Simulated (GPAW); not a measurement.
# Screening of a field by 1T-GeI2 monolayer, part 2 of 2

Aim: the dipole that a field along the normal induces in 1T-GeI2 monolayer.

GPAW 26.7.0; GPAW, PAW setups; layer in a repeated cell with vacuum, relaxation of atoms and in-plane cell (the session's first sound run).

So far. Step 8 (In a field): The dipole is now 0.0496 e Å, against 0.0011 in the run without a field.

## 9. Field on

Level of this step: GPAW, PAW setups; slab in vacuum (GPAW).

File run.py:

```python
import json
import numpy as np
from ase import Atoms
from gpaw import GPAW, PW
from gpaw.external import ConstantElectricField

slab = Atoms(
    ['I', 'Ge', 'I'],
    positions=[
        [2.14986, 1.24122, 8.00000],
        [-0.00000, 0.00000, 9.74427],
        [0.00000, 2.48245, 11.48852]],
    cell=[[4.29972, -0.0, 0.0], [-2.14986, 3.72367, 0.0], [0.0, 0.0, 19.4885]],
    pbc=[True, True, False])

slab.calc = GPAW(mode=PW(400), xc='PBE', kpts={'size': (9, 9, 1), 'gamma': True},
                 occupations={'name': 'fermi-dirac', 'width': 0.05}, nbands='200%',
                 convergence={'density': 1e-05}, maxiter=200,
                 poissonsolver={'dipolelayer': 'xy'},
                 external=ConstantElectricField(0.2, [0, 0, 1]),
                 symmetry={'tolerance': 1e-3}, txt='slab.txt')
result = {}
energy = slab.get_potential_energy()
fermi = slab.calc.get_fermi_level()
v = slab.calc.get_electrostatic_potential().mean((0, 1)) - fermi
n = slab.calc.get_pseudo_density().mean((0, 1))
L = slab.cell[2, 2]
z = np.arange(len(v)) * L / len(v)
low, high = slab.positions[:, 2].min(), slab.positions[:, 2].max()
below, above = np.interp([low - 5.8, high + 5.8], z, v)
slopes = [np.interp(x, z, np.gradient(v, z)) for x in (low - 5.8, high + 5.8)]
eps = np.array([[slab.calc.get_eigenvalues(k, s) for k in range(len(slab.calc.get_ibz_k_points()))]
                for s in range(slab.calc.get_number_of_spins())]) - fermi
top, bottom = eps[eps < 0].max(), eps[eps > 0].min()
dipole = slab.get_dipole_moment()[2]
print(f'energy {energy:.4f} eV, Fermi level {fermi:.4f} eV, dipole {dipole:.5f} e A')
print(f'potential 5.8 A off the faces, from the Fermi level: lower {below:.4f} eV, upper {above:.4f} eV')
print(f'slope of the potential there: lower {slopes[0]:.5f}, upper {slopes[1]:.5f} eV/A')
print(f'nearest levels on the mesh: {top:.4f} and {bottom:.4f} eV')
print('magnetic moment', round(slab.get_magnetic_moment(), 3))
result.update(energy=energy, fermi=fermi, dipole=dipole, below=below, above=above, slopes=slopes, edges=[top, bottom],
              z=z.tolist(), v=v.tolist(), n=n.tolist(), positions=slab.positions.tolist(),
              forces=slab.get_forces(apply_constraint=False).tolist(), moments=slab.get_magnetic_moments().tolist())
json.dump(result, open('result.json', 'w'))
```

Started as:

```bash
$ OMP_NUM_THREADS=1 OPENBLAS_NUM_THREADS=1 python run.py
```

The program printed:

```text
energy -8.5633 eV, Fermi level -1.7671 eV, dipole 0.09931 e A
potential 5.8 A off the faces, from the Fermi level: lower 5.4116 eV, upper 4.2892 eV
slope of the potential there: lower -0.00012, upper 0.00011 eV/A
nearest levels on the mesh: -1.1264 and 0.9823 eV
magnetic moment 0.0
```

Wall time 42 s (1 thread of Arm Neoverse V2, shared host); peak memory 0.29 GiB.

Table of electrostatic potential energy of an electron (without an applied field's), less the Fermi level, planar mean by z:

| z (Å) | electrostatic potential energy of an electron (without an applied field's), less the Fermi level, planar mean (eV) |
| --- | --- |
| 0.0 | 4.85 |
| 0.5 | 5.41 |
| 1.0 | 5.41 |
| 1.5 | 5.41 |
| 2.0 | 5.41 |
| 2.5 | 5.41 |
| 3.0 | 5.41 |
| 3.5 | 5.41 |
| 4.0 | 5.41 |
| 4.5 | 5.41 |
| 5.0 | 5.40 |
| 5.5 | 5.38 |
| 6.0 | 5.26 |
| 6.5 | 4.79 |
| 7.0 | 2.75 |
| 7.5 | -4.38 |
| 8.0 | -13.1 |
| 8.5 | -5.73 |
| 9.0 | -1.60 |
| 9.5 | -6.77 |
| 10.0 | -6.70 |
| 10.5 | -1.84 |
| 11.0 | -6.41 |
| 11.5 | -13.7 |
| 12.0 | -4.95 |
| 12.5 | 1.86 |
| 13.0 | 3.75 |
| 13.5 | 4.17 |
| 14.0 | 4.26 |
| 14.5 | 4.28 |
| 15.0 | 4.29 |
| 15.5 | 4.29 |
| 16.0 | 4.29 |
| 16.5 | 4.29 |
| 17.0 | 4.29 |
| 17.5 | 4.29 |
| 18.0 | 4.29 |
| 18.5 | 4.29 |
| 19.0 | 4.29 |

The dipole is now 0.0993 e Å, against 0.0011 in the run without a field.

## 10. Field on

Changes to run.py since step 9:

```diff
@@ -19,3 +19,3 @@
                  poissonsolver={'dipolelayer': 'xy'},
-                 external=ConstantElectricField(0.2, [0, 0, 1]),
+                 external=ConstantElectricField(0.3, [0, 0, 1]),
                  symmetry={'tolerance': 1e-3}, txt='slab.txt')
```

The program printed:

```text
energy -8.5757 eV, Fermi level -1.7981 eV, dipole 0.14899 e A
potential 5.8 A off the faces, from the Fermi level: lower 5.7245 eV, upper 4.0406 eV
slope of the potential there: lower -0.00012, upper 0.00011 eV/A
nearest levels on the mesh: -1.0973 and 1.0108 eV
magnetic moment 0.0
```

Wall time 42 s (1 thread); peak memory 0.29 GiB.

The electrostatic potential energy of an electron (without an applied field's), less the Fermi level, planar mean by z:

| z (Å) | electrostatic potential energy of an electron (without an applied field's), less the Fermi level, planar mean (eV) |
| --- | --- |
| 0.0 | 4.88 |
| 0.5 | 5.72 |
| 1.0 | 5.72 |
| 1.5 | 5.72 |
| 2.0 | 5.72 |
| 2.5 | 5.72 |
| 3.0 | 5.72 |
| 3.5 | 5.72 |
| 4.0 | 5.72 |
| 4.5 | 5.72 |
| 5.0 | 5.71 |
| 5.5 | 5.69 |
| 6.0 | 5.57 |
| 6.5 | 5.08 |
| 7.0 | 3.03 |
| 7.5 | -4.14 |
| 8.0 | -12.9 |
| 8.5 | -5.58 |
| 9.0 | -1.50 |
| 9.5 | -6.72 |
| 10.0 | -6.69 |
| 10.5 | -1.88 |
| 11.0 | -6.50 |
| 11.5 | -13.8 |
| 12.0 | -5.13 |
| 12.5 | 1.65 |
| 13.0 | 3.51 |
| 13.5 | 3.92 |
| 14.0 | 4.02 |
| 14.5 | 4.04 |
| 15.0 | 4.04 |
| 15.5 | 4.04 |
| 16.0 | 4.04 |
| 16.5 | 4.04 |
| 17.0 | 4.04 |
| 17.5 | 4.04 |
| 18.0 | 4.04 |
| 18.5 | 4.04 |
| 19.0 | 4.04 |

The dipole is now 0.149 e Å, against 0.0011 in the run without a field.

## 11. The series

The members are put on one axis.

This step: induced dipole against applied field (GPAW 26.7.0).

Table of dipole along the normal by field:

| field (V/Å) | dipole along the normal (e·Å) |
| --- | --- |
| -0.200 | -0.0993 |
| -0.100 | -0.0496 |
| -0.050 | -0.0248 |
| 0.000 | 0.00110 |
| 0.050 | 0.0248 |
| 0.100 | 0.0496 |
| 0.200 | 0.0993 |
| 0.300 | 0.149 |

## 12. A changed run

One more run, with changed settings.

This step: GPAW, PAW setups; slab in vacuum (GPAW 26.7.0).

Changes to run.py since step 10:

```diff
@@ -4,3 +4,2 @@
 from gpaw import GPAW, PW
-from gpaw.external import ConstantElectricField
 
@@ -15,7 +14,6 @@
 
-slab.calc = GPAW(mode=PW(400), xc='PBE', kpts={'size': (9, 9, 1), 'gamma': True},
+slab.calc = GPAW(mode=PW(400), xc='pbe96', kpts={'size': (9, 9, 1), 'gamma': True},
                  occupations={'name': 'fermi-dirac', 'width': 0.05}, nbands='200%',
-                 convergence={'density': 1e-05}, maxiter=200,
+                 convergence={'density': 1e-05}, maxiter=100,
                  poissonsolver={'dipolelayer': 'xy'},
-                 external=ConstantElectricField(0.3, [0, 0, 1]),
                  symmetry={'tolerance': 1e-3}, txt='slab.txt')
```

The program printed:

```text
NameError: Unknown functional: pbe96.
```

Elapsed: 0.64 s, on 1 thread; peak memory 0.1 GiB.

The program refused the input before any cycle.

The program's message: “NameError: Unknown functional: pbe96.”

The change that led to it: xc = "pbe96".

## 13. Outcome

* work function, both faces (Fermi level placed in the gap by the smearing): 4.85 eV
* ionisation energy from the upper face (highest filled level on the mesh): 5.97 eV
* electron affinity from the upper face (lowest empty Kohn-Sham level on the mesh): 3.86 eV
* dipole along the normal: 0.0011 e Å, near the numerical noise
* induced dipole per field: 0.497 e Å per V/Å
* out-of-plane polarisability per area, α/(ε0 A): 5.61 Å

What this shows: The field induces 0.497 e Å per V/Å, a polarisable thickness α/(ε0 A) of 5.61 Å beside 3.49 Å between the outermost nuclei. A perfect conductor would give the distance between its two image planes; a dielectric of thickness t gives t(1 - 1/ε). The levels nearest the Fermi level on the mesh lie 2.11 eV apart, so the slab is gapped there: the smearing puts the Fermi level inside the gap, and from either face the ionisation energy is the work function plus 1.1 eV. Both are Kohn-Sham levels on the mesh, and semilocal gaps are too small, so the affinity tends to come out too large and the ionisation energy too small. The induced dipole is linear in the field over this range. With elements this heavy, spin-orbit coupling can move band edges by tenths of an eV. The small printed dipole stands for a step of -12 meV from the lower to the upper face, and the probes find -3.7 meV; values this small are near the numerical noise of both. The layer's cell and atoms come from the relaxation; spin-orbit coupling and temperature are left out.

[Logs are printed without paths, hosts, clocks, repeated set-up lines and the standing remarks that a program may print on its own settings, such as how far it seeks lower states.]

[Hosts, paths, dates, database ids (printed as entryN), source tags and the programs' standing remarks are cut or masked in the printed files.]
